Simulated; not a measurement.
# Mo2C monolayer: phonon inputs changed, part 2 of 2

Which inputs matter for the phonons of Mo2C monolayer, and which break the run?

DFT PBEsol, scalar-relativistic, plane waves, PAW.

So far, highest frequency on the path or at a solved wavevector (cm⁻¹): step 2 (phonons on a q mesh) 701; step 3 (q mesh 2×2×1, occupations Gaussian, smearing width 0.01 eV) 702.

### 4. Test: symmetry off

The change under test: symmetry off. The result should not change, only the cost. Against the base run the input also has no q mesh.

input.yaml

```yaml
crystal:
  lattice:
    - [2.9535225041, 0.0, 0.0]
    - [-1.4767612521, 2.5578255192, 0.0]
    - [0.0, 0.0, 28.6]
  atoms:
    - { symbol: C, position: [0.0, 0.0, 0.3496503497] }
    - { symbol: Mo, position: [0.3333333333, 0.6666666667, 0.3906544774] }
    - { symbol: Mo, position: [0.6666666667, 0.3333333333, 0.308646222] }
  symmetry: { detect: false }
  periodic: [true, true, false]
kpoints:
  mp_grid: { grid: [18, 18, 1] }
hamiltonian:
  xc: pbesol
scf:
  occupations: { method: methfessel_paxton, width: 0.15 }
output:
  eigenvalues: true
phonons:
  method: dfpt
```

Started as:

```bash
$ dft run input.yaml --threads 8 --pin off --max-ram 14336MiB --backend cpu --events-out ev --progress --plain --runs-dir out
```

Numbers of over 12 decimals in the logs are rounded to 6 here.

Log:

```text
[...]
Crystal: 3 atoms, lattice volume = 216.061 Å³
Basis set: ecut = 420 eV, 4139 PW (Γ), exchange–correlation on 40×40×384 points (8 copies of the dense FFT grid, shifted against one another)
Bands: 20, of which v1, the nominal top of the filled ones, is band 16 counted from 1 (15 counted from 0)
Symmetry: 1 space group operations
k-points: 164 of 324 (time reversal used)
[...]
SCF iter   1: F=—  HF=-10039.068923 eV  |F-HF|=—  |Δ(HF+E_count)|=         —  Δρ=4.75e-3  dr2=5.27e-2  ethr=1.77e-3  ⟨swp⟩=11.2  Hψ=25615  notcnv=0
[...]
SCF iter  11: F=-10039.064262 eV  HF=-10039.064262 eV  |F-HF|=2.91e-11  |Δ(HF+E_count)|=  5.35e-10  S|Δr|=    0.00e0  Δρ=2.14e-8  dr2=1.55e-12  ethr=1.00e-12  ⟨swp⟩=15.0  Hψ=27112  notcnv=0
SCF 1 converged in 11 iterations: F = -10039.064262 eV  dr2 = 1.55e-12
[...]
DFPT response loops at Γ: preconditioner auto → none (partly filled bands, converged f_vac=0.754); β = 0.50; Broyden in place of MSR1
SCF converged after 11 iterations
[...]
Free energy (F): -10039.064262 eV
[...]
Internal energy: -10039.067451 eV  (E = F + TS)
E sigma→0 (E₀):  -10039.065060 eV
Entropy (-TS):   0.003189 eV (1.063 meV/atom)
Fermi energy:    -5.014608 eV
Step filling:    the computed levels leave a gap of 0.0000 eV = 0.0 smearing widths at the electron count; against every level under it full and every level over it empty, smearing changes F+E_penalty+E_count by +1.916 meV and its σ→0 estimate by +1.119 meV
[...]
--- Band table (eV; the first three rows and the last of 164) ---
  k-point 0: bands = [... 12 lower, -7.2485, -6.3848, -6.3848, -5.7154, -5.6493, -4.7854, -4.7854, -3.7168]
  k-point 1: bands = [... 12 lower, -7.2275, -6.5559, -6.3122, -5.7739, -5.5977, -4.8318, -4.8056, -3.6438]
  k-point 2: bands = [... 12 lower, -7.2229, -6.8650, -6.1036, -6.0562, -5.4901, -4.8909, -4.7080, -3.4900]
  k-point 163: bands = [... 12 lower, -9.3190, -5.2547, -5.1692, -3.6901, -3.6683, -3.5710, -2.8991, -2.5043]
--- Phonons (Γ-DFPT): 9 representative perturbations + reference, on 164 of 324 k-points (Σ response iterations 49) ---
  k mesh reduced under 1 symmetry operation, with k and −k counted as one. Each operation leaves every solved perturbation unchanged. A smaller set is not used because the run's symmetry group and k mesh have no further operation
  ASR residual: 3.407e-5 → 0.000e0 eV/Å²; symmetrization residual: 4.084e-6 eV/Å²
  ASR residual per site (eV/Å²): 1.21e-5 3.41e-5 1.35e-5
  Γ frequencies (cm⁻¹): 0.00 0.00 0.00 165.38 165.38 221.44 646.96 646.96 671.57
  non-analytic LO–TO correction: not included (Born effective charges unavailable; polar crystals: no LO–TO splitting at Γ)
```

Run time: 1.8 min. Hardware: 8 threads of Arm Neoverse V2, shared host; peak memory 2.3 GiB.

This step gave:

| Item | Value |
| --- | --- |
| sum-rule residual before enforcement | 3.41e-5 eV/Å² |
| highest optical mode at the zone centre (no LO-TO term) | 671.6 cm⁻¹ |
| lowest optical zone-centre mode | 165.4 cm⁻¹ |

Patterns of degenerate modes are one choice out of their space. Modes at Γ, with each element's share of the kinetic energy:

| mode | frequency (cm⁻¹) | symmetry | C % | Mo % |
| --- | --- | --- | --- | --- |
| 1 | 0.0 | acoustic | 6 | 94 |
| 2 | 0.0 | acoustic | 6 | 94 |
| 3 | 0.0 | acoustic | 6 | 94 |
| 4 | 165.4 | Eg | 0 | 100 |
| 5 | 165.4 | Eg | 0 | 100 |
| 6 | 221.4 | A1g | 0 | 100 |
| 7 | 647.0 | Eu | 94 | 6 |
| 8 | 647.0 | Eu | 94 | 6 |
| 9 | 671.6 | A2u | 94 | 6 |

With symmetry off the modes at Γ move by less than 0.1 cm⁻¹.

### 5. Test: three SCF iterations

The change under test: three SCF iterations. The ground state may not be reached. Against the base run the input also has no q mesh.

input.yaml: that of step 4 with these lines changed.

```diff
@@ -9,3 +9,2 @@
     - { symbol: Mo, position: [0.6666666667, 0.3333333333, 0.308646222] }
-  symmetry: { detect: false }
   periodic: [true, true, false]
@@ -17,2 +16,3 @@
   occupations: { method: methfessel_paxton, width: 0.15 }
+  max_iter: 3
 output:
```

Log:

```text
Warning: crystal.symmetry: narrowed to the stabiliser of the run's FFT grids — unitary ops 12 → 6. A phonons.method: dfpt run fills in the rows of the dynamical matrix that it does not solve by its symmetry operations, which is exact only for operations that map its FFT grids onto themselves: filled in by any other, the frequencies could depend on the order in which like atoms are typed, or, by more than the grids' own error, on where the crystal sits among the grids' points. Excluded: 6 operations. The run can therefore solve more perturbations, solve them on more k-points, or both, and cost more. [rest of the remark cut]
Engine: dft, aarch64-unknown-linux-gnu
Pseudopotentials: kind: paw
Pseudopotential: C, paw, valence charge 4, recommended cutoff 420 eV (normal), C.paw
Pseudopotential: Mo, paw, valence charge 14, recommended cutoff 420 eV (normal), Mo.paw
Functional definition: PBEsol
  exchange = pbesol_x
  correlation = pbesol_c
Crystal: 3 atoms, lattice volume = 216.061 Å³
Basis set: ecut = 420 eV, 4139 PW (Γ), exchange–correlation on 40×40×384 points (8 copies of the dense FFT grid, shifted against one another)
Bands: 20, of which v1, the nominal top of the filled ones, is band 16 counted from 1 (15 counted from 0)
Symmetry: 12 space group operations
k-points: 91 of 324 (irreducible under 2 space group operations, time reversal used)
Non-local potential: C, projectors of the file, l = 0: 2, l = 1: 2, l = 2: 1
Non-local potential: Mo, projectors of the file, l = 0: 3, l = 1: 2, l = 2: 2, l = 3: 1
PAW form: soft (Blöchl's): semilocal exchange-correlation on the pseudo side does not see the compensation charge
PAW frozen core: C, regenerated for the run's functional, and the local potential with it (the file was generated under x = pbe(κ = 0.804, μ = 0.219515), c = pbe(β = 0.066725))
PAW frozen core: Mo, regenerated for the run's functional, and the local potential with it (the file was generated under x = pbe(κ = 0.804, μ = 0.219515), c = pbe(β = 0.066725))
PAW one-centre angular grid: C, 110 points (default); XC on 64 Gauss nodes
PAW one-centre angular grid: Mo, 590 points (default); XC on 64 Gauss nodes
Initial density: superposition of atomic densities (neutral atoms: chi_scale 0, normalization atom), corrected by the library's trained network
Initial wavefunctions: pseudopotential atomic-orbital guess
Functional: x = pbesol(κ = 0.804, μ = 0.123457), c = pbesol(β = 0.046)
SCF iter   1: F=—  HF=-10039.071137 eV  |F-HF|=—  |Δ(HF+E_count)|=         —  Δρ=4.76e-3  dr2=5.12e-2  ethr=1.77e-3  ⟨swp⟩=9.3  Hψ=30859  notcnv=0
preconditioner: auto → LDOS  [metal: Δε(μ)=0.090 eV  Ē_g=5.867 eV  σ=0.150 eV  W_gap=0.48  n_scr=18 (ndim 8)  ℏωp=10.1 eV  f_vac=0.757  D(μ)=2.01/eV (n_scr^D=10)  β→1.0]
SCF iter   2: F=—  HF=-10039.069605 eV  |F-HF|=—  |Δ(HF+E_count)|=   1.53e-3  S|Δr|=    0.00e0  Δρ=2.91e-3  dr2=2.62e-2  ethr=1.60e-4  ⟨swp⟩=8.5  Hψ=16074  notcnv=0
SCF iter   3: F=—  HF=-10039.064308 eV  |F-HF|=—  |Δ(HF+E_count)|=   5.30e-3  S|Δr|=    0.00e0  Δρ=4.88e-4  dr2=1.25e-3  ethr=8.18e-5  ⟨swp⟩=7.3  Hψ=14511  notcnv=0
Error: did not converge after 3 iterations: dr2 = 1.25e-3 (threshold 1.00e-11), under the density mixer `msr1`, which `scf.mixing.algorithm: auto` chose by the deck's other keys (type `scf.mixing.algorithm: msr1` to keep it); raise `scf.max_iter`, which need not help a stalled SCF, or adjust the mixing (`scf.mixing`) or, under a smearing, its width (`scf.occupations.width`, in either direction: another width is another result); this SCF holds its density and magnetisation to the symmetry operations that it keeps, and cannot end on a state that breaks one of them: if the state sought breaks one, re-run with `crystal.symmetry.detect: [rest of the remark cut]
```

Wall time 2.7 s (8 threads); peak memory 0.74 GiB.

The run stopped without converging, so none of its numbers is a property of the system.

The fault put into the input: too few SCF iterations.

### 6. Summary of results

| Property | Result |
| --- | --- |
| highest optical mode at the zone centre (no LO-TO term), base | 672 cm⁻¹ |
| lowest optical zone-centre mode, base | 165 cm⁻¹ |
| highest optical mode at the zone centre (no LO-TO term), Gaussian smearing 0.01 eV | 670 cm⁻¹ |
| lowest optical zone-centre mode, Gaussian smearing 0.01 eV | 140 cm⁻¹ |
| highest optical mode at the zone centre (no LO-TO term), symmetry off | 672 cm⁻¹ |
| lowest optical zone-centre mode, symmetry off | 165 cm⁻¹ |

What this shows: Of the tests that ran, the largest move (30.8 cm⁻¹) comes with Gaussian smearing 0.01 eV. With Gaussian smearing 0.01 eV the modes at Γ move by up to 30.8 cm⁻¹. With symmetry off the modes at Γ move by less than 0.1 cm⁻¹. With three SCF iterations the run did not converge: too few SCF iterations. With no gap, or one that is small against the smearing, the frequencies hang on the k mesh and the smearing, most of all near Kohn anomalies. In a sheet or slab the interpolated bending branch near Γ is rough, since the rotational sum rule isn't imposed. A phonon run warned that its eigensolver left some bands unconverged in a pass. The starting cell was built on a prototype and not taken from a measurement. These are harmonic frequencies at zero temperature: anharmonic shifts, linewidths and thermal expansion are left out.

[Logs are printed without paths, hosts, clocks, repeated set-up lines and the standing remarks that a program may print on its own settings, such as how far it seeks lower states.]

[Hosts, paths, dates, database ids (printed as entryN), source tags and the programs' standing remarks are cut or masked in the printed files.]
